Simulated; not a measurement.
# Phonons of CuBMo in the AlB2 type

Question: is the lattice of CuBMo in the AlB2 type stable, and if so, what are its coupling constant and resistivity?

Program: an electronic-structure code. Level of theory: DFT PBE, scalar-relativistic, plane waves, PAW; PAW set soft_1. Results are calculated unless marked as measured.

The structure was built from a prototype and need not be the compound's stable phase.

**1. The starting structure**

It takes space group P-6m2 (No. 187, hexagonal). Conventional cell: a = 3.357 Å, b = 3.357 Å, c = 3.524 Å, α = 90.00°, β = 90.00°, γ = 120.00°. Nearest to Mo lie 6 B at 2.62 Å and 6 Cu at 2.62 Å. Nearest to B lie 3 Cu at 1.94 Å and 6 Mo at 2.62 Å. Nearest to Cu lie 3 B at 1.94 Å and 6 Mo at 2.62 Å. Farther neighbours are not listed.

**2. Relaxation**

The structure is brought to rest under this functional.

File input.yaml:

```yaml
crystal:
  lattice:
    - [3.35662, 0.0, 0.0]
    - [-1.67831, 2.90691, 0.0]
    - [0.0, 0.0, 3.52445]
  atoms:
    - { symbol: Mo, position: [0.0, 0.0, 0.0] }
    - { symbol: B, position: [0.33333333, 0.66666667, 0.5] }
    - { symbol: Cu, position: [0.66666667, 0.33333333, 0.5] }
kpoints:
  mp_grid: { grid: [12, 12, 8] }
hamiltonian:
  xc: pbe
  pseudopotentials: { kind: paw, paw: { folder: soft_1 } }
scf:
  occupations: { method: gaussian, width: 0.1 }
output:
  forces: true
  stress: true
  eigenvalues: true
relax:
  adjacent_minimum: "off"
  f_tol: 0.005
  max_steps: 80
  cell: { stress_tol: 0.05 }
```

The run is started by

```sh
$ dft run input.yaml --threads 4 --pin off --max-ram 12288MiB --backend cpu --events-out ev --progress --plain --runs-dir out
```

Numbers of over 12 decimals in the logs are rounded to 6 here.

The program printed:

```text
Engine: dft, x86_64-unknown-linux-gnu
Pseudopotentials: kind: paw
Pseudopotential: Mo, paw, valence charge 14, recommended cutoff 420 eV (normal), soft_1/Mo.paw
Pseudopotential: B, paw, valence charge 3, recommended cutoff 420 eV (normal), soft_1/B.paw
Pseudopotential: Cu, paw, valence charge 19, recommended cutoff 420 eV (normal), soft_1/Cu.paw
Functional definition: PBE
  parameter kappa = 0.804
  parameter beta = 0.066725
  exchange = pbe_x(kappa = kappa, mu = beta*pi^2/3)
  correlation = pbe_c(beta = beta)
Crystal: 3 atoms, lattice volume = 34.389 Å³
Basis set: ecut = 420 eV, 647 PW (Γ), exchange–correlation on 48×48×48 points (8 copies of the dense FFT grid, shifted against one another)
Bands: 22, of which v1, the nominal top of the filled ones, is band 18 counted from 1 (17 counted from 0)
Symmetry: 12 space group operations
Space group: P-6m2 (ITA 187), of the structure as read, at distance tolerance 3.3e-5 Å
k-points: 95 of 1152 (time reversal used)
Non-local potential: Mo, projectors of the file, l = 0: 3, l = 1: 2, l = 2: 2, l = 3: 1
Non-local potential: B, projectors of the file, l = 0: 2, l = 1: 2, l = 2: 1
Non-local potential: Cu, projectors of the file, l = 0: 3, l = 1: 2, l = 2: 3, l = 3: 1
PAW form: soft (Blöchl's): semilocal exchange-correlation on the pseudo side does not see the compensation charge
PAW one-centre angular grid: Mo, 590 points (default); XC on 64 Gauss nodes
PAW one-centre angular grid: B, 110 points (default); XC on 64 Gauss nodes
PAW one-centre angular grid: Cu, 590 points (default); XC on 64 Gauss nodes
Initial density: superposition of atomic densities (chi_scale 0.1, normalization cell, long waves kept (reshape's long-wave potential 0.00 eV rms))
Initial wavefunctions: pseudopotential atomic-orbital guess
Functional: x = pbe(κ = 0.804, μ = 0.219515), c = pbe(β = 0.066725)
SCF iter   1: F=—  HF=-11741.031219 eV  |F-HF|=—  |Δ(HF+E_count)|=         —  Δρ=2.39e-1  dr2=2.09e1  ethr=3.10e-3  ⟨swp⟩=4.0  Hψ=7617  notcnv=0
preconditioner: auto → none  [metal: Δε(μ)=0.033 eV  Ē_g=7.057 eV  σ=0.100 eV  W_gap=0.18  n_scr=8 (ndim 8)  ℏωp=28.3 eV  f_vac=0.000  D(μ)=0.44/eV (n_scr^D=0)  sad-step TF]
SCF iter   2: F=—  HF=-11738.388406 eV  |F-HF|=—  |Δ(HF+E_count)|=    2.64e0  Δρ=1.17e-1  dr2=8.91e0  ethr=3.10e-3  ⟨swp⟩=2.0  Hψ=4940  notcnv=0
SCF iter   3: F=—  HF=-11736.646876 eV  |F-HF|=—  |Δ(HF+E_count)|=    1.74e0  Δρ=7.82e-2  dr2=1.26e0  ethr=3.10e-3  ⟨swp⟩=3.6  Hψ=4854  notcnv=0
SCF iter   4: F=—  HF=-11736.426384 eV  |F-HF|=—  |Δ(HF+E_count)|=   2.20e-1  Δρ=6.08e-3  dr2=4.23e-3  ethr=3.10e-3  ⟨swp⟩=2.0  Hψ=3741  notcnv=0
SCF iter   5: F=—  HF=-11736.438757 eV  |F-HF|=—  |Δ(HF+E_count)|=   1.24e-2  Δρ=3.30e-3  dr2=3.11e-3  ethr=1.17e-5  ⟨swp⟩=2.0  Hψ=3398  notcnv=0
SCF iter   6: F=—  HF=-11736.438408 eV  |F-HF|=—  |Δ(HF+E_count)|=   3.49e-4  Δρ=6.94e-4  dr2=2.24e-4  ethr=8.64e-6  ⟨swp⟩=2.0  Hψ=2995  notcnv=0
SCF iter   7: F=—  HF=-11736.438309 eV  |F-HF|=—  |Δ(HF+E_count)|=   9.93e-5  Δρ=1.15e-4  dr2=4.00e-6  ethr=6.21e-7  ⟨swp⟩=2.0  Hψ=3252  notcnv=0
SCF iter   8: F=—  HF=-11736.438319 eV  |F-HF|=—  |Δ(HF+E_count)|=   1.08e-5  Δρ=2.95e-5  dr2=2.86e-7  ethr=1.11e-8  ⟨swp⟩=2.0  Hψ=2808  notcnv=0
SCF iter   9: F=-11736.438319 eV  HF=-11736.438319 eV  |F-HF|=4.29e-9  |Δ(HF+E_count)|=   1.79e-9  Δρ=4.09e-6  dr2=4.21e-9  ethr=2.78e-10  ⟨swp⟩=4.2  Hψ=7452  notcnv=0
SCF 1 converged in 9 iterations: F = -11736.438319 eV  dr2 = 4.21e-9
  greatest PAW one-centre occupation: 0.999 electrons in one spin orbital (limit 2), on the Cu atom at site 2 (counted from 0), in its partial waves of l = 0
relax step   1: F+E_penalty+E_count = -11736.43831931 eV  Δ(F+E_penalty+E_count) = +0.000e0 eV  max|allowed force component| = 3.454e-16 eV/Å  Δτ_max = 0.0000 Å  P = -3.354 GPa  Ω = 34.389 Å³  (9 SCF iters, dr2 threshold 1.00e-7 eV, accepted)
Crystal: 3 atoms, lattice volume = 33.246 Å³
Basis set: ecut = 420 eV, 635 PW (Γ), exchange–correlation on 48×48×48 points (8 copies of the dense FFT grid, shifted against one another)
Initial density: handed on by an earlier stage of this run
Initial wavefunctions: those handed on with the density
iter 1 solved again at ethr=4.50e-5 eV; its pass at ethr=3.10e-3 eV (dr2=1.62e-2 eV) is discarded
SCF iter   1: F=—  HF=-11736.575702 eV  |F-HF|=—  |Δ(HF+E_count)|=         —  Δρ=7.78e-3  dr2=1.63e-2  ethr=4.50e-5  ⟨swp⟩=1.1  Hψ=10657  notcnv=0
preconditioner: auto → none  [metal: Δε(μ)=0.034 eV  Ē_g=6.785 eV  σ=0.100 eV  W_gap=0.19  n_scr=8 (ndim 8)  ℏωp=28.8 eV  f_vac=0.000  D(μ)=0.57/eV (n_scr^D=0)]
SCF iter   2: F=—  HF=-11736.572729 eV  |F-HF|=—  |Δ(HF+E_count)|=   2.97e-3  Δρ=2.65e-3  dr2=1.55e-3  ethr=4.50e-5  ⟨swp⟩=2.0  Hψ=2778  notcnv=0
SCF iter   3: F=—  HF=-11736.572609 eV  |F-HF|=—  |Δ(HF+E_count)|=   1.20e-4  Δρ=1.03e-3  dr2=2.49e-4  ethr=4.30e-6  ⟨swp⟩=2.1  Hψ=2891  notcnv=0
SCF iter   4: F=—  HF=-11736.572622 eV  |F-HF|=—  |Δ(HF+E_count)|=   1.26e-5  Δρ=4.61e-4  dr2=3.28e-5  ethr=6.91e-7  ⟨swp⟩=2.0  Hψ=2876  notcnv=0
SCF iter   5: F=—  HF=-11736.572631 eV  |F-HF|=—  |Δ(HF+E_count)|=   8.78e-6  Δρ=7.83e-5  dr2=2.58e-6  ethr=9.12e-8  ⟨swp⟩=2.5  Hψ=3111  notcnv=0
SCF iter   6: F=-11736.572630 eV  HF=-11736.572630 eV  |F-HF|=5.08e-9  |Δ(HF+E_count)|=   1.01e-6  Δρ=5.30e-6  dr2=6.24e-9  ethr=8.33e-10  ⟨swp⟩=5.5  Hψ=9134  notcnv=0
SCF 2 converged in 6 iterations: F = -11736.572630 eV  dr2 = 6.24e-9
relax step   2: F+E_penalty+E_count = -11736.57262988 eV  Δ(F+E_penalty+E_count) = -1.343e-1 eV  max|allowed force component| = 2.467e-17 eV/Å  Δτ_max = 0.0000 Å  P = +3.086 GPa  Ω = 33.246 Å³  energy of the carried Pulay correction = +6.658e-4 eV  (6 SCF iters, dr2 threshold 3.00e-7 eV, accepted)
Crystal: 3 atoms, lattice volume = 33.362 Å³
Basis set: ecut = 420 eV, 653 PW (Γ), exchange–correlation on 48×48×48 points (8 copies of the dense FFT grid, shifted against one another)
iter 1 solved again at ethr=7.81e-5 eV; its pass at ethr=3.10e-3 eV (dr2=2.81e-2 eV) is discarded
SCF iter   1: F=—  HF=-11736.625535 eV  |F-HF|=—  |Δ(HF+E_count)|=         —  Δρ=9.57e-3  dr2=2.94e-2  ethr=7.81e-5  ⟨swp⟩=1.0  Hψ=10697  notcnv=0
preconditioner: auto → none  [metal: Δε(μ)=0.023 eV  Ē_g=6.766 eV  σ=0.100 eV  W_gap=0.13  n_scr=8 (ndim 8)  ℏωp=28.8 eV  f_vac=0.000  D(μ)=0.84/eV (n_scr^D=8)]
SCF iter   2: F=—  HF=-11736.619628 eV  |F-HF|=—  |Δ(HF+E_count)|=   5.91e-3  Δρ=3.00e-3  dr2=3.01e-3  ethr=7.81e-5  ⟨swp⟩=2.0  Hψ=2837  notcnv=0
SCF iter   3: F=—  HF=-11736.619192 eV  |F-HF|=—  |Δ(HF+E_count)|=   4.36e-4  Δρ=1.27e-3  dr2=4.13e-4  ethr=8.36e-6  ⟨swp⟩=2.0  Hψ=2926  notcnv=0
SCF iter   4: F=—  HF=-11736.619148 eV  |F-HF|=—  |Δ(HF+E_count)|=   4.37e-5  Δρ=3.34e-4  dr2=2.07e-5  ethr=1.15e-6  ⟨swp⟩=2.0  Hψ=2942  notcnv=0
SCF iter   5: F=—  HF=-11736.619130 eV  |F-HF|=—  |Δ(HF+E_count)|=   1.85e-5  Δρ=5.71e-5  dr2=3.33e-7  ethr=5.75e-8  ⟨swp⟩=2.5  Hψ=3074  notcnv=0
SCF iter   6: F=-11736.619130 eV  HF=-11736.619130 eV  |F-HF|=3.07e-10  |Δ(HF+E_count)|=   3.14e-7  Δρ=6.94e-6  dr2=4.89e-9  ethr=8.33e-10  ⟨swp⟩=5.0  Hψ=9023  notcnv=0
SCF 3 converged in 6 iterations: F = -11736.619130 eV  dr2 = 4.89e-9
relax step   3: F+E_penalty+E_count = -11736.61913000 eV  Δ(F+E_penalty+E_count) = -4.650e-2 eV  max|allowed force component| = 1.357e-16 eV/Å  Δτ_max = 0.0000 Å  P = +1.065 GPa  Ω = 33.362 Å³  energy of the carried Pulay correction = +4.639e-4 eV  (6 SCF iters, dr2 threshold 3.00e-7 eV, accepted)
[...]
relax step   4: F+E_penalty+E_count = -11736.61949625 eV  Δ(F+E_penalty+E_count) = -3.663e-4 eV  max|allowed force component| = 1.480e-16 eV/Å  Δτ_max = 0.0000 Å  P = -0.199 GPa  Ω = 33.537 Å³  energy of the carried Pulay correction = +3.450e-4 eV  (6 SCF iters, dr2 threshold 3.00e-7 eV, accepted)
[...]
relax step   5: F+E_penalty+E_count = -11736.61953493 eV  Δ(F+E_penalty+E_count) = -3.868e-5 eV  max|allowed force component| = 1.357e-16 eV/Å  Δτ_max = 0.0000 Å  P = -0.001 GPa  Ω = 33.509 Å³  energy of the carried Pulay correction = +3.637e-4 eV  (6 SCF iters, dr2 threshold 1.49e-7 eV, accepted)
[...]
relax step   6: F+E_penalty+E_count = -11736.61994607 eV  Δ(F+E_penalty+E_count) = -4.111e-4 eV  max|allowed force component| = 1.357e-16 eV/Å  Δτ_max = 0.0000 Å  P = +0.019 GPa  Ω = 33.509 Å³  stress off target by 5.29e-2 GPa  SCF on the basis re-selected at this cell (its energy is not comparable with the rows above)  (6 SCF iters)
[...]
relax step   7: F+E_penalty+E_count = -11736.61994844 eV  Δ(F+E_penalty+E_count) = -2.378e-6 eV  max|allowed force component| = 1.542e-16 eV/Å  Δτ_max = 0.0000 Å  P = +0.004 GPa  Ω = 33.510 Å³  energy of the carried Pulay correction = -1.825e-6 eV  (6 SCF iters, dr2 threshold 6.99e-9 eV, accepted)
iter 1 solved again at ethr=2.62e-8 eV; its pass at ethr=3.10e-3 eV (dr2=9.44e-6 eV) is discarded
SCF iter   1: F=—  HF=-11736.619974 eV  |F-HF|=—  |Δ(HF+E_count)|=         —  Δρ=1.51e-6  dr2=4.54e-10  ethr=2.62e-8  ⟨swp⟩=3.0  Hψ=13837  notcnv=0
eigensolver tolerance schedule: the retry pair's looser diagonalisation over-reported the residual by 20785.91 of it (diagonalisation noise at 0.21 of the residual, at the tolerance the schedule requests for it); recorded, not acted on — ethr = c·dr2/N_el stays at c = 1.0e-1
SCF iter   2: F=—  HF=-11736.619953 eV  |F-HF|=—  |Δ(HF+E_count)|=   2.11e-5  Δρ=9.62e-7  dr2=2.01e-10  ethr=1.26e-12  ⟨swp⟩=3.0  Hψ=4573  notcnv=0
SCF iter   3: F=—  HF=-11736.619953 eV  |F-HF|=—  |Δ(HF+E_count)|=    0.00e0  Δρ=5.25e-7  dr2=5.44e-11  ethr=1.00e-12  ⟨swp⟩=1.0  Hψ=2090  notcnv=0
iter 4 did not close the SCF: its close was put off for the readings that it lacked (scf_convergence_deferred on its scf_iter line)
SCF iter   4: F=-11736.619953 eV  HF=-11736.619953 eV  |F-HF|=3.64e-12  |Δ(HF+E_count)|=  2.55e-11  Δρ=2.69e-7  dr2=1.06e-11  ethr=1.00e-12  ⟨swp⟩=1.0  Hψ=2090  notcnv=0
iter 5 did not close the SCF: its close was put off for the readings that it lacked (scf_convergence_deferred on its scf_iter line)
SCF iter   5: F=-11736.619953 eV  HF=-11736.619953 eV  |F-HF|=3.64e-12  |Δ(HF+E_count)|=    0.00e0  Δρ=3.73e-8  dr2=2.98e-13  ethr=1.00e-12  ⟨swp⟩=1.0  Hψ=2090  notcnv=0
iter 6 did not close the SCF: its close was put off for the readings that it lacked (scf_convergence_deferred on its scf_iter line)
SCF iter   6: F=-11736.619953 eV  HF=-11736.619953 eV  |F-HF|=0.00e0  |Δ(HF+E_count)|=  3.64e-12  Δρ=1.18e-8  dr2=3.18e-14  ethr=1.00e-12  ⟨swp⟩=1.0  Hψ=2090  notcnv=0
iter 7 did not close the SCF: its close was put off for the readings that it lacked (scf_convergence_deferred on its scf_iter line)
SCF iter   7: F=-11736.619953 eV  HF=-11736.619953 eV  |F-HF|=3.64e-12  |Δ(HF+E_count)|=  3.64e-12  Δρ=4.59e-9  dr2=5.19e-15  ethr=1.00e-12  ⟨swp⟩=1.0  Hψ=2090  notcnv=0
SCF iter   8: F=-11736.619953 eV  HF=-11736.619953 eV  |F-HF|=0.00e0  |Δ(HF+E_count)|=  3.64e-12  Δρ=1.45e-9  dr2=8.29e-16  ethr=1.00e-12  ⟨swp⟩=2.0  Hψ=5656  notcnv=0
SCF 8 converged in 8 iterations: F = -11736.619953 eV  dr2 = 8.29e-16
relax step   8: F+E_penalty+E_count = -11736.61995254 eV  Δ(F+E_penalty+E_count) = -4.099e-6 eV  max|allowed force component| = 1.727e-16 eV/Å  Δτ_max = 0.0000 Å  P = +0.004 GPa  Ω = 33.510 Å³  stress off target by 6.72e-3 GPa  SCF on the basis re-selected at this cell (its energy is not comparable with the rows above)  (8 SCF iters)
basis re-selected at this cell: Δ(F+E_penalty+E_count) = -4.099e-6 eV, ΔP = +0.000 GPa vs the last step (what re-selecting the basis moved, of the pressure what is left beyond the Pulay correction that the steps carried, after the strain that the cell walked since its last selection, with what the two solves' SCF thresholds leave and, on support functions, any second-order correction that the steps lacked; it is no m [...]
SCF converged after 8 iterations
Free energy (F): -11736.619953 eV
Harris-Foulkes:  -11736.619953 eV  (|F-HF|=0.00e0)
Internal energy: -11736.615555 eV  (E = F + TS)
E sigma→0 (E₀):  -11736.617754 eV
Entropy (-TS):   -0.004397 eV (-1.466 meV/atom)
Fermi energy:    18.054399 eV
--- Per-component energies (eV) ---
  E_band       = -426.600811
  E_kinetic    = 731.479800
  E_local      = -5940.878075  (includes V_loc(G=0)·N_el)
  E_nonlocal   = 1034.670325
  E_hartree    = 2492.532567
  E_xc         = -279.077773
  E_vxc        = -348.876673  (∫ρ·V_xc dr)
  E_paw        = -5096.294575  (= ΣΔE_a)
  E_vpaw       = -888.062407  (= ΣTr[D̂ρ^β])
  E_aug_tail   = 0.001086  (compensation charges beyond the density's cutoff)
  E_ewald      = -4679.048911
  E_smearing   = -0.004397  (= −TS)
  E_closure    = -0.000000  (closes the sum)
  Σ components = -11736.619953   (vs F -11736.619953, Δ=0.00e0)
--- Forces (eV/Å), atoms counted from 1 ---
  atom   1  Mo    -0.00000000     0.00000000    -0.00000000
  atom   2  B     -0.00000000     0.00000000    -0.00000000
  atom   3  Cu     0.00000000     0.00000000     0.00000000
  max |Σ_I F_I| component: 5.55e-17 eV/Å
--- Stress (GPa, compression-positive) ---
        0.006723       0.000000      -0.000000
        0.000000       0.006723      -0.000000
       -0.000000      -0.000000      -0.002426
  P = ⅓ Tr σ = 0.0037 GPa (0.037 kbar)
--- Band table (eV; the first three rows and the last of 95) ---
  k-point 0: bands = [... 14 lower, 15.9779, 15.9779, 16.4445, 18.7197, 18.7197, 18.7720, 23.0633, 23.0633]
  k-point 1: bands = [... 14 lower, 16.1287, 16.1287, 16.3495, 18.4847, 18.5648, 18.5648, 22.9610, 22.9610]
  k-point 2: bands = [... 14 lower, 15.7152, 16.6157, 16.6157, 18.2924, 18.2924, 18.5732, 22.3391, 22.3391]
  k-point 94: bands = [... 14 lower, 14.6082, 15.3962, 15.4677, 15.8867, 19.3863, 21.5747, 21.8098, 22.4009]
--- Relaxed structure (6 steps of the walk, 6 accepted, 2 SCFs on fresh bases) ---
  F+E_penalty+E_count = -11736.61995254 eV   max|allowed force component| = 1.727e-16 eV/Å   (the final SCF, on the basis selected at the relaxed cell)
  cell:  # Å, volume = 33.5101 Å³
    - [3.459929, 0.0, 0.0]
    - [-1.729964, 2.996386, 0.0]
    - [0.0, 0.0, 3.232291]
  atoms:
    - { symbol: Mo, position: [0, 0, 0.0] }
    - { symbol: B, position: [0.333333, 0.666667, 0.500000] }
    - { symbol: Cu, position: [0.666667, 0.333333, 0.500000] }
```

Wall time 19 s (4 threads of Intel Xeon 6975P-C (Granite Rapids), shared host); peak memory 0.57 GiB.

The steps of the relaxation:

```csv
step,energy less that of the first step (eV),largest force component (eV/Å),pressure (GPa),volume (Å³)
1,0.0000,0.0000,-3.35,34.39
2,-0.1343,0.0000,3.09,33.25
3,-0.1808,0.0000,1.06,33.36
4,-0.1812,0.0000,-0.20,33.54
5,-0.1812,0.0000,0.00,33.51
6*,-0.1816,0.0000,0.02,33.51
7,-0.1816,0.0000,0.00,33.51
8*,-0.1816,0.0000,0.00,33.51
```

Relaxation steps marked * repeat the geometry before them on a plane-wave basis chosen anew for their cell, so energy and pressure can jump there.

Forces are held to the 12 operations that the run works with; a distortion that breaks them can't arise in this run.

```csv
"conventional cell, symmetrised",before,after,change
a (Å),3.357,3.460,+3.1 %
b (Å),3.357,3.460,+3.1 %
c (Å),3.524,3.232,-8.3 %
volume (Å³/atom),11.46,11.17,-2.6 %
```

Final coordinates:

```cif
data_structure
_symmetry_space_group_name_H-M 'P 1'
_symmetry_Int_Tables_number 1
_cell_length_a 3.4599
_cell_length_b 3.4599
_cell_length_c 3.2323
_cell_angle_alpha 90.000
_cell_angle_beta 90.000
_cell_angle_gamma 120.000
_cell_volume 33.51
loop_
_atom_site_label
_atom_site_type_symbol
_atom_site_fract_x
_atom_site_fract_y
_atom_site_fract_z
_atom_site_occupancy
Mo1 Mo 0.00000 0.00000 0.00000 1
B2 B 0.33333 0.66667 0.50000 1
Cu3 Cu 0.66667 0.33333 0.50000 1
```

Numbers from this step:

| Item | Value |
| --- | --- |
| pressure | 0.003673 GPa |
| volume per atom | 11.17 Å³/atom |
| metallic on mesh | yes |
| gap on the k-mesh | 0 eV |

The largest force is now zero by symmetry and the largest stress component 0.0067 GPa.

**3. Relaxing tightly for phonons**

No force is left; the cell is relaxed once more with another smearing and tight thresholds.

input.yaml, the sections that differ from step 2:

```yaml
crystal:
  lattice:
    - [3.4599285932, 0.0, 0.0]
    - [-1.7299642966, 2.996386057, 0.0]
    - [0.0, 0.0, 3.2322908538]
  atoms:
    - { symbol: Mo, position: [0.0, 0.0, 0.0] }
    - { symbol: B, position: [0.3333333333, 0.6666666667, 0.5] }
    - { symbol: Cu, position: [0.6666666667, 0.3333333333, 0.5] }
kpoints:
  mp_grid: { grid: [9, 9, 8] }
scf:
  occupations: { method: methfessel_paxton, width: 0.2 }
relax:
  adjacent_minimum: "off"
  f_tol: 0.001
  max_steps: 60
  cell: { stress_tol: 0.01 }
# hamiltonian, output: as in step 2
```

The program printed:

```text
[the first part of the log is left out]
  E_vxc        = -348.882286  (∫ρ·V_xc dr)
  E_paw        = -5096.288149  (= ΣΔE_a)
  E_vpaw       = -888.050612  (= ΣTr[D̂ρ^β])
  E_aug_tail   = 0.001085  (compensation charges beyond the density's cutoff)
  E_ewald      = -4679.337785
  E_smearing   = 0.002172  (= −TS)
  E_closure    = -0.000000  (closes the sum)
  Σ components = -11736.618082   (vs F -11736.618082, Δ=0.00e0)
[...]
--- Stress (GPa, compression-positive) ---
        0.000403       0.000000      -0.000000
        0.000000       0.000403      -0.000000
       -0.000000      -0.000000      -0.000526
  P = ⅓ Tr σ = 0.0001 GPa (0.001 kbar)
--- Band table (eV; the first three rows and the last of 60) ---
[...]
--- Relaxed structure (4 steps of the walk, 4 accepted, 1 SCFs on fresh bases) ---
[...]
cell:  # Å, volume = 33.5034 Å³
    - [3.461347, 0.0, 0.0]
    - [-1.730674, 2.997615, 0.0]
    - [0.0, 0.0, 3.228999]
  atoms:
    - { symbol: Mo, position: [0, 0, 0.0] }
    - { symbol: B, position: [0.333333, 0.666667, 0.5] }
    - { symbol: Cu, position: [0.666667, 0.333333, 0.5] }
```

Elapsed: 6.8 s, on 4 threads; peak memory 0.54 GiB.

Step by step:

```csv
step,energy less that of the first step (eV),largest force component (eV/Å),pressure (GPa),volume (Å³)
1,0.0000,0.0000,-0.03,33.51
2,0.0000,0.0000,0.09,33.49
3,0.0000,0.0000,0.01,33.50
4,0.0000,0.0000,0.00,33.50
5,0.0000,0.0000,0.00,33.50
```

The log counts 1 steps on a newly chosen plane-wave basis, not all of them marked here; energy and pressure can jump at such steps.

```csv
"conventional cell, symmetrised",before,after,change
a (Å),3.460,3.461,+0.0 %
b (Å),3.460,3.461,+0.0 %
c (Å),3.232,3.229,-0.1 %
volume (Å³/atom),11.17,11.17,-0.0 %
```

The relaxed structure:

```cif
data_structure
_symmetry_space_group_name_H-M 'P 1'
_symmetry_Int_Tables_number 1
_cell_length_a 3.4613
_cell_length_b 3.4613
_cell_length_c 3.2290
_cell_angle_alpha 90.000
_cell_angle_beta 90.000
_cell_angle_gamma 120.000
_cell_volume 33.50
loop_
_atom_site_label
_atom_site_type_symbol
_atom_site_fract_x
_atom_site_fract_y
_atom_site_fract_z
_atom_site_occupancy
Mo1 Mo 0.00000 0.00000 0.00000 1
B2 B 0.33333 0.66667 0.50000 1
Cu3 Cu 0.66667 0.33333 0.50000 1
```

This step gave:

- pressure: 9.34e-5 GPa

The largest force is now zero by symmetry and the largest stress component 5.3e-4 GPa, small enough for phonons.

(Part 1 of 3 ends here.)

[Logs are printed without paths, hosts, clocks, repeated set-up lines and the standing remarks that a program may print on its own settings, such as how far it seeks lower states.]

[Hosts, paths, dates, database ids (printed as entryN), source tags and the programs' standing remarks are cut or masked in the printed files.]
